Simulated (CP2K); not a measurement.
# NEXAFS of methyl formate from linear-response TDDFT, part 2 of 3

Aim: the absorption lines of gas-phase methyl formate (C K and O K edges), atom by atom, and how they depend on functional, basis and the core-level correction.

CP2K 2026.2; core excitations of methyl formate by linear-response TDDFT with core-valence separation.

So far. Step 2 (Relaxing the start structure): The optimisation converged. Bond lengths (Å): C1–O2 1.456, O2–C3 1.359, C3–O4 1.216, C–H 1.093 to 1.106. Step 4 (GW2X correction, C K edge): Against PBEh(45%) in aug-cc-pVDZ, the leading lines move by +6.75 eV (C1, to 291.67) and +7.10 eV (C3, to 290.37).

### 5. O K edge, PBEh(45%), aug-cc-pVDZ

Level of this step: core excitations by linear-response TDDFT with core-valence separation, all-electron GAPW, PBEh(45%) (CP2K).

One atom of each bonding pattern is excited: O2 (bonded to 2 C) and O4 (bonded to C).

The input, run.inp:

```
&GLOBAL
  PROJECT mol
  RUN_TYPE ENERGY
  PRINT_LEVEL LOW
  PREFERRED_DIAG_LIBRARY SCALAPACK
&END GLOBAL
&FORCE_EVAL
  &DFT
    BASIS_SET_FILE_NAME EMSL_BASIS_SETS
    POTENTIAL_FILE_NAME POTENTIAL
    AUTO_BASIS RI_XAS MEDIUM
    CHARGE 0
    &MGRID
      CUTOFF 300
      REL_CUTOFF 50
      NGRIDS 5
    &END MGRID
    &QS
      METHOD GAPW
    &END QS
    &POISSON
      PERIODIC NONE
      PSOLVER WAVELET
    &END POISSON
    &SCF
      SCF_GUESS RESTART
      EPS_SCF 1.0E-07
      MAX_SCF 60
    &END SCF
    &XC
      &XC_FUNCTIONAL
        &HYB_GGA_XC_PBEH
          _BETA 0.45
        &END HYB_GGA_XC_PBEH
      &END XC_FUNCTIONAL
      &HF
        FRACTION 0.45
        &MEMORY
          MAX_MEMORY 3000
        &END MEMORY
      &END HF
    &END XC
    &XAS_TDP
      &DONOR_STATES
        DEFINE_EXCITED BY_INDEX
        ATOM_LIST 2 4
        STATE_TYPES 1s 1s
        N_SEARCH 4
        LOCALIZE
      &END DONOR_STATES
      TAMM_DANCOFF T
      N_EXCITED 30
      GRID O 150 200
      &KERNEL
        RI_REGION 3
        &XC_FUNCTIONAL
          &HYB_GGA_XC_PBEH
            _BETA 0.45
          &END HYB_GGA_XC_PBEH
        &END XC_FUNCTIONAL
        &EXACT_EXCHANGE
          FRACTION 0.45
        &END EXACT_EXCHANGE
      &END KERNEL
    &END XAS_TDP
    &LOCALIZE
    &END LOCALIZE
  &END DFT
  &SUBSYS
    &CELL
      ABC 12 12 12
      PERIODIC NONE
    &END CELL
    &TOPOLOGY
      &CENTER_COORDINATES
      &END CENTER_COORDINATES
    &END TOPOLOGY
    &COORD
      C    -1.029518   -0.175173    0.063393
      O     0.307381   -0.729656    0.217632
      C     1.314241    0.141008   -0.056006
      O     1.190226    1.301118   -0.399999
      H    -1.186376    0.149592   -0.972300
      H    -1.711083   -0.987966    0.326272
      H    -1.163470    0.682105    0.734902
      H     2.278598   -0.381028    0.086106
    &END COORD
    &KIND C
      BASIS_SET aug-cc-pVDZ
      POTENTIAL ALL
    &END KIND
    &KIND O
      BASIS_SET aug-cc-pVDZ
      POTENTIAL ALL
    &END KIND
    &KIND H
      BASIS_SET aug-cc-pVDZ
      POTENTIAL ALL
    &END KIND
  &END SUBSYS
&END FORCE_EVAL
```

Started as:

```bash
OMP_NUM_THREADS=2 cp2k.psmp -i run.inp -o run.out
```

Numbers of over 12 decimals in the logs are rounded to 6 here.

Log:

```text
 [... SCF ...]
 Total energy:                                              -228.847321
 [...]
  # Start of calculations for donor state of type 1s for atom   2 of kind O
    The following localized MO(s) have been associated with the donor state(s)
    based on the overlap with the components of a minimal STO basis:
                                             Spin   MO index     overlap(sum)
                                                1          1          0.99695
[...]
Mulliken population analysis retricted to the associated MO(s) yields:
                                                  Spin  MO index     charge
                                                     1         2      0.997
    Calculations done:
    First singlet XAS excitation energy (eV):                527.374333
  !===========================================================================!
  !     End of TDDFPT driven X-rays absorption spectroscopy calculations      !
  !===========================================================================!
 ENERGY| Total FORCE_EVAL ( QS ) energy [hartree]           -228.847321
```

It took 13 s on 2 threads of Arm Neoverse V2, shared host; peak memory 1.2 GiB; 22 s of CPU time.

128 basis functions. The leading line of an atom is its first one with 35 % of the strongest within 2.5 eV of its lowest line over the strength cut. The first lines with a strength over 0.0015, states within 0.01 eV together:

| atom | energy (eV) | states | strength, one atom |
| --- | --- | --- | --- |
| O2 (bonded to 2 C) | 530.64 | 1 | 0.0192 |
|  | 532.42 | 1 | 0.0283 |
|  | 533.59 | 1 | 0.0045 |
|  | 534.82 | 1 | 0.0201 |
|  | 535.07 | 1 | 0.0084 |
|  | 535.65 | 1 | 0.0018 |
|  | 535.80 | 1 | 0.0107 |
| O4 (bonded to C) | 527.37 | 1 | 0.0414 |
|  | 532.61 | 1 | 0.0028 |
|  | 532.75 | 1 | 0.0016 |
|  | 533.37 | 1 | 0.0021 |
|  | 534.44 | 1 | 0.0077 |
|  | 534.64 | 1 | 0.0027 |
|  | 534.72 | 1 | 0.0035 |

On this uncorrected scale the thresholds (GW2X ionisation energy less its shift, from the run below) lie at O2 534.7 and O4 533.2 eV; lines above them are discretised continuum.

Broadened with Gaussians of full width 0.5 eV, alike atoms added (oscillator strength per eV; rows of zeros left out):

| E (eV) | sum | O2 | O4 |
| --- | --- | --- | --- |
| 526.75 | 0.001 | 0.000 | 0.001 |
| 527.00 | 0.017 | 0.000 | 0.017 |
| 527.25 | 0.065 | 0.000 | 0.065 |
| 527.50 | 0.065 | 0.000 | 0.065 |
| 527.75 | 0.016 | 0.000 | 0.016 |
| 528.00 | 0.001 | 0.000 | 0.001 |
| 530.25 | 0.007 | 0.007 | 0.000 |
| 530.50 | 0.029 | 0.029 | 0.000 |
| 530.75 | 0.031 | 0.031 | 0.000 |
| 531.00 | 0.009 | 0.009 | 0.000 |
| 531.25 | 0.001 | 0.001 | 0.000 |
| 531.50 | 0.001 | 0.000 | 0.001 |
| 531.75 | 0.001 | 0.000 | 0.001 |
| 532.00 | 0.009 | 0.008 | 0.001 |
| 532.25 | 0.041 | 0.039 | 0.003 |
| 532.50 | 0.056 | 0.049 | 0.007 |
| 532.75 | 0.025 | 0.017 | 0.008 |
| 533.00 | 0.007 | 0.003 | 0.003 |
| 533.25 | 0.007 | 0.003 | 0.004 |
| 533.50 | 0.011 | 0.008 | 0.003 |
| 533.75 | 0.008 | 0.007 | 0.001 |
| 534.00 | 0.005 | 0.003 | 0.002 |
| 534.25 | 0.015 | 0.003 | 0.012 |
| 534.50 | 0.037 | 0.013 | 0.024 |
| 534.75 | 0.059 | 0.041 | 0.018 |
| 535.00 | 0.048 | 0.042 | 0.006 |
| 535.25 | 0.023 | 0.019 | 0.003 |
| 535.50 | 0.024 | 0.013 | 0.010 |
| 535.75 | 0.040 | 0.023 | 0.016 |
| 536.00 | 0.034 | 0.017 | 0.017 |
| 536.25 | 0.025 | 0.008 | 0.018 |
| 536.50 | 0.014 | 0.005 | 0.009 |
| 536.75 | 0.017 | 0.010 | 0.007 |
| 537.00 | 0.027 | 0.017 | 0.010 |
| 537.25 | 0.031 | 0.010 | 0.021 |
| 537.50 | 0.027 | 0.003 | 0.024 |
| 537.75 | 0.021 | 0.006 | 0.015 |
| 538.00 | 0.018 | 0.014 | 0.004 |
| 538.25 | 0.027 | 0.026 | 0.001 |
| 538.50 | 0.023 | 0.021 | 0.001 |
| 538.75 | 0.008 | 0.007 | 0.001 |
| 539.00 | 0.006 | 0.005 | 0.001 |
| 539.25 | 0.007 | 0.006 | 0.002 |
| 539.50 | 0.006 | 0.004 | 0.002 |
| 539.75 | 0.006 | 0.003 | 0.004 |
| 540.00 | 0.021 | 0.008 | 0.012 |
| 540.25 | 0.029 | 0.014 | 0.015 |
| 540.50 | 0.015 | 0.008 | 0.007 |
| 540.75 | 0.005 | 0.002 | 0.003 |
| 541.00 | 0.012 | 0.001 | 0.011 |

### 6. GW2X correction, O K edge

Changed: GW2X switched on. The orbitals of the earlier run with this functional and basis are copied in, so most of the SCF is skipped.

Edit run.inp of step 5 so:

```diff
@@ -64,2 +64,4 @@
       &END KERNEL
+      &GW2X
+      &END GW2X
     &END XAS_TDP
```

Log:

```text
 [... SCF ...]
 Total energy:                                              -228.847321
 [...]
  # Start of calculations for donor state of type 1s for atom   2 of kind O
    The following localized MO(s) have been associated with the donor state(s)
    based on the overlap with the components of a minimal STO basis:
                                             Spin   MO index     overlap(sum)
                                                1          1          0.99695
[...]
4                        0.000104
      Final GW2X shift for this donor MO (eV):   4.984440
    Calculations done:
    First singlet XAS excitation energy (eV):                532.358773
    Ionization potentials for XPS (GW2X):                    538.165434
  !===========================================================================!
  !     End of TDDFPT driven X-rays absorption spectroscopy calculations      !
  !===========================================================================!
 ENERGY| Total FORCE_EVAL ( QS ) energy [hartree]           -227.805964
```

The job ended after 14 s (2 threads; peak memory 1.2 GiB; 23 s of CPU time).

The closing ENERGY line (-227.806 Ha) differs from the SCF total energy (-228.847 Ha); it is printed after the GW2X step and isn't used here.

Against PBEh(45%) in aug-cc-pVDZ, the leading lines move by +4.68 eV (O2, to 535.32) and +4.99 eV (O4, to 532.36).

| atom | GW2X shift (eV) | core ionisation energy (eV) | leading line (eV) | term value (eV) |
| --- | --- | --- | --- | --- |
| O2 | 4.68 | 539.40 | 535.32 | 4.08 |
| O4 | 4.98 | 538.17 | 532.36 | 5.81 |

### 7. Another functional, C K edge

Changed: functional from PBEh(45%) to PBE0.

The input, run.inp:

```
&GLOBAL
  PROJECT mol
  RUN_TYPE ENERGY
  PRINT_LEVEL LOW
  PREFERRED_DIAG_LIBRARY SCALAPACK
&END GLOBAL
&FORCE_EVAL
  &DFT
    BASIS_SET_FILE_NAME EMSL_BASIS_SETS
    POTENTIAL_FILE_NAME POTENTIAL
    AUTO_BASIS RI_XAS MEDIUM
    CHARGE 0
    &MGRID
      CUTOFF 300
      REL_CUTOFF 50
      NGRIDS 5
    &END MGRID
    &QS
      METHOD GAPW
    &END QS
    &POISSON
      PERIODIC NONE
      PSOLVER WAVELET
    &END POISSON
    &SCF
      SCF_GUESS ATOMIC
      EPS_SCF 1.0E-07
      MAX_SCF 60
    &END SCF
    &XC
      &XC_FUNCTIONAL
        &HYB_GGA_XC_PBEH
        &END HYB_GGA_XC_PBEH
      &END XC_FUNCTIONAL
      &HF
        FRACTION 0.25
        &MEMORY
          MAX_MEMORY 3000
        &END MEMORY
      &END HF
    &END XC
    &XAS_TDP
      &DONOR_STATES
        DEFINE_EXCITED BY_INDEX
        ATOM_LIST 1 3
        STATE_TYPES 1s 1s
        N_SEARCH 4
        LOCALIZE
      &END DONOR_STATES
      TAMM_DANCOFF T
      N_EXCITED 30
      GRID C 150 200
      &KERNEL
        RI_REGION 3
        &XC_FUNCTIONAL
          &HYB_GGA_XC_PBEH
          &END HYB_GGA_XC_PBEH
        &END XC_FUNCTIONAL
        &EXACT_EXCHANGE
          FRACTION 0.25
        &END EXACT_EXCHANGE
      &END KERNEL
    &END XAS_TDP
    &LOCALIZE
    &END LOCALIZE
  &END DFT
  &SUBSYS
    &CELL
      ABC 12 12 12
      PERIODIC NONE
    &END CELL
    &TOPOLOGY
      &CENTER_COORDINATES
      &END CENTER_COORDINATES
    &END TOPOLOGY
    &COORD
      C    -1.029518   -0.175173    0.063393
      O     0.307381   -0.729656    0.217632
      C     1.314241    0.141008   -0.056006
      O     1.190226    1.301118   -0.399999
      H    -1.186376    0.149592   -0.972300
      H    -1.711083   -0.987966    0.326272
      H    -1.163470    0.682105    0.734902
      H     2.278598   -0.381028    0.086106
    &END COORD
    &KIND C
      BASIS_SET aug-cc-pVDZ
      POTENTIAL ALL
    &END KIND
    &KIND O
      BASIS_SET aug-cc-pVDZ
      POTENTIAL ALL
    &END KIND
    &KIND H
      BASIS_SET aug-cc-pVDZ
      POTENTIAL ALL
    &END KIND
  &END SUBSYS
&END FORCE_EVAL
```

Log:

```text
 [... SCF ...]
 Total energy:                                              -228.841134
 [...]
  # Start of calculations for donor state of type 1s for atom   1 of kind C
    The following localized MO(s) have been associated with the donor state(s)
    based on the overlap with the components of a minimal STO basis:
                                             Spin   MO index     overlap(sum)
                                                1          4          0.99357
[...]
Mulliken population analysis retricted to the associated MO(s) yields:
                                                  Spin  MO index     charge
                                                     1         3      1.002
    Calculations done:
    First singlet XAS excitation energy (eV):                278.311888
  !===========================================================================!
  !     End of TDDFPT driven X-rays absorption spectroscopy calculations      !
  !===========================================================================!
 ENERGY| Total FORCE_EVAL ( QS ) energy [hartree]           -228.841134
```

It took 38 s on 2 threads; peak memory 1.3 GiB.

Against PBEh(45%) in aug-cc-pVDZ, the leading lines move by -5.98 eV (C1, to 278.94) and -4.96 eV (C3, to 278.31); the strength of C1's goes from 0.0468 to 0.0065, so the two may not be the same state. The next line of C1 over the strength cut lies 0.32 eV higher, against 0.62.

### 8. Another functional, O K edge

Changed: functional from PBEh(45%) to PBE.

Edit run.inp of step 5 so:

```diff
@@ -25,3 +25,3 @@
     &SCF
-      SCF_GUESS RESTART
+      SCF_GUESS ATOMIC
       EPS_SCF 1.0E-07
@@ -31,12 +31,5 @@
       &XC_FUNCTIONAL
-        &HYB_GGA_XC_PBEH
-          _BETA 0.45
-        &END HYB_GGA_XC_PBEH
+        &PBE
+        &END PBE
       &END XC_FUNCTIONAL
-      &HF
-        FRACTION 0.45
-        &MEMORY
-          MAX_MEMORY 3000
-        &END MEMORY
-      &END HF
     &END XC
@@ -56,9 +49,5 @@
         &XC_FUNCTIONAL
-          &HYB_GGA_XC_PBEH
-            _BETA 0.45
-          &END HYB_GGA_XC_PBEH
+          &PBE
+          &END PBE
         &END XC_FUNCTIONAL
-        &EXACT_EXCHANGE
-          FRACTION 0.45
-        &END EXACT_EXCHANGE
       &END KERNEL
```

Log:

```text
 [... SCF ...]
 Total energy:                                              -228.839318
 [...]
  # Start of calculations for donor state of type 1s for atom   2 of kind O
    The following localized MO(s) have been associated with the donor state(s)
    based on the overlap with the components of a minimal STO basis:
                                             Spin   MO index     overlap(sum)
                                                1          1          0.99577
[...]
Mulliken population analysis retricted to the associated MO(s) yields:
                                                  Spin  MO index     charge
                                                     1         2      0.996
    Calculations done:
    First singlet XAS excitation energy (eV):                509.827443
  !===========================================================================!
  !     End of TDDFPT driven X-rays absorption spectroscopy calculations      !
  !===========================================================================!
 ENERGY| Total FORCE_EVAL ( QS ) energy [hartree]           -228.839318
```

Wall time 30 s (2 threads); peak memory 0.95 GiB.

Against PBEh(45%) in aug-cc-pVDZ, the leading lines move by -19.40 eV (O2, to 511.24) and -17.54 eV (O4, to 509.83); the strength of O2's goes from 0.0192 to 0.0121. The next line of O2 over the strength cut lies 1.97 eV higher, against 1.78.

### 9. Another basis, C K edge

Changed: basis from aug-cc-pVDZ to pc-2.

The input, run.inp:

```
&GLOBAL
  PROJECT mol
  RUN_TYPE ENERGY
  PRINT_LEVEL LOW
  PREFERRED_DIAG_LIBRARY SCALAPACK
&END GLOBAL
&FORCE_EVAL
  &DFT
    BASIS_SET_FILE_NAME EMSL_BASIS_SETS
    POTENTIAL_FILE_NAME POTENTIAL
    AUTO_BASIS RI_XAS MEDIUM
    CHARGE 0
    &MGRID
      CUTOFF 300
      REL_CUTOFF 50
      NGRIDS 5
    &END MGRID
    &QS
      METHOD GAPW
    &END QS
    &POISSON
      PERIODIC NONE
      PSOLVER WAVELET
    &END POISSON
    &SCF
      SCF_GUESS ATOMIC
      EPS_SCF 1.0E-07
      MAX_SCF 60
    &END SCF
    &XC
      &XC_FUNCTIONAL
        &HYB_GGA_XC_PBEH
          _BETA 0.45
        &END HYB_GGA_XC_PBEH
      &END XC_FUNCTIONAL
      &HF
        FRACTION 0.45
        &MEMORY
          MAX_MEMORY 3000
        &END MEMORY
      &END HF
    &END XC
    &XAS_TDP
      &DONOR_STATES
        DEFINE_EXCITED BY_INDEX
        ATOM_LIST 1 3
        STATE_TYPES 1s 1s
        N_SEARCH 4
        LOCALIZE
      &END DONOR_STATES
      TAMM_DANCOFF T
      N_EXCITED 30
      GRID C 150 200
      &KERNEL
        RI_REGION 3
        &XC_FUNCTIONAL
          &HYB_GGA_XC_PBEH
            _BETA 0.45
          &END HYB_GGA_XC_PBEH
        &END XC_FUNCTIONAL
        &EXACT_EXCHANGE
          FRACTION 0.45
        &END EXACT_EXCHANGE
      &END KERNEL
    &END XAS_TDP
    &LOCALIZE
    &END LOCALIZE
  &END DFT
  &SUBSYS
    &CELL
      ABC 12 12 12
      PERIODIC NONE
    &END CELL
    &TOPOLOGY
      &CENTER_COORDINATES
      &END CENTER_COORDINATES
    &END TOPOLOGY
    &COORD
      C    -1.029518   -0.175173    0.063393
      O     0.307381   -0.729656    0.217632
      C     1.314241    0.141008   -0.056006
      O     1.190226    1.301118   -0.399999
      H    -1.186376    0.149592   -0.972300
      H    -1.711083   -0.987966    0.326272
      H    -1.163470    0.682105    0.734902
      H     2.278598   -0.381028    0.086106
    &END COORD
    &KIND C
      BASIS_SET pc-2
      POTENTIAL ALL
    &END KIND
    &KIND O
      BASIS_SET pc-2
      POTENTIAL ALL
    &END KIND
    &KIND H
      BASIS_SET pc-2
      POTENTIAL ALL
    &END KIND
  &END SUBSYS
&END FORCE_EVAL
```

Log:

```text
 [... SCF ...]
 Total energy:                                              -228.908004
 [...]
  # Start of calculations for donor state of type 1s for atom   1 of kind C
    The following localized MO(s) have been associated with the donor state(s)
    based on the overlap with the components of a minimal STO basis:
                                             Spin   MO index     overlap(sum)
                                                1          4          0.99776
[...]
Mulliken population analysis retricted to the associated MO(s) yields:
                                                  Spin  MO index     charge
                                                     1         3      0.998
    Calculations done:
    First singlet XAS excitation energy (eV):                283.018801
  !===========================================================================!
  !     End of TDDFPT driven X-rays absorption spectroscopy calculations      !
  !===========================================================================!
 ENERGY| Total FORCE_EVAL ( QS ) energy [hartree]           -228.908004
```

It took 44 s on 2 threads; peak memory 1.6 GiB.

Against PBEh(45%) in aug-cc-pVDZ, the leading lines move by -0.20 eV (C1, to 284.72) and -0.25 eV (C3, to 283.02); the strength of C1's goes from 0.0468 to 0.0527.

| atom | energy (eV) | states | strength, one atom |
| --- | --- | --- | --- |
| C1 (bonded to O and 3 H) | 284.72 | 1 | 0.0527 |
|  | 285.32 | 1 | 0.0029 |
|  | 286.18 | 1 | 0.0371 |
|  | 286.51 | 1 | 0.0376 |
| C3 (bonded to 2 O and H) | 283.02 | 1 | 0.0787 |
|  | 287.88 | 1 | 0.0245 |
|  | 288.82 | 1 | 0.0046 |
|  | 289.26 | 1 | 0.0116 |

(Part 2 of 3 ends here.)

[Banner, clock and machine lines of the logs are left out without a mark of their own.]

[Logs are printed without paths, hosts, clocks, repeated set-up lines and the standing remarks that a program may print on its own settings, such as how far it seeks lower states.]

[Hosts, paths, dates, database ids (printed as entryN), source tags and the programs' standing remarks are cut or masked in the printed files.]
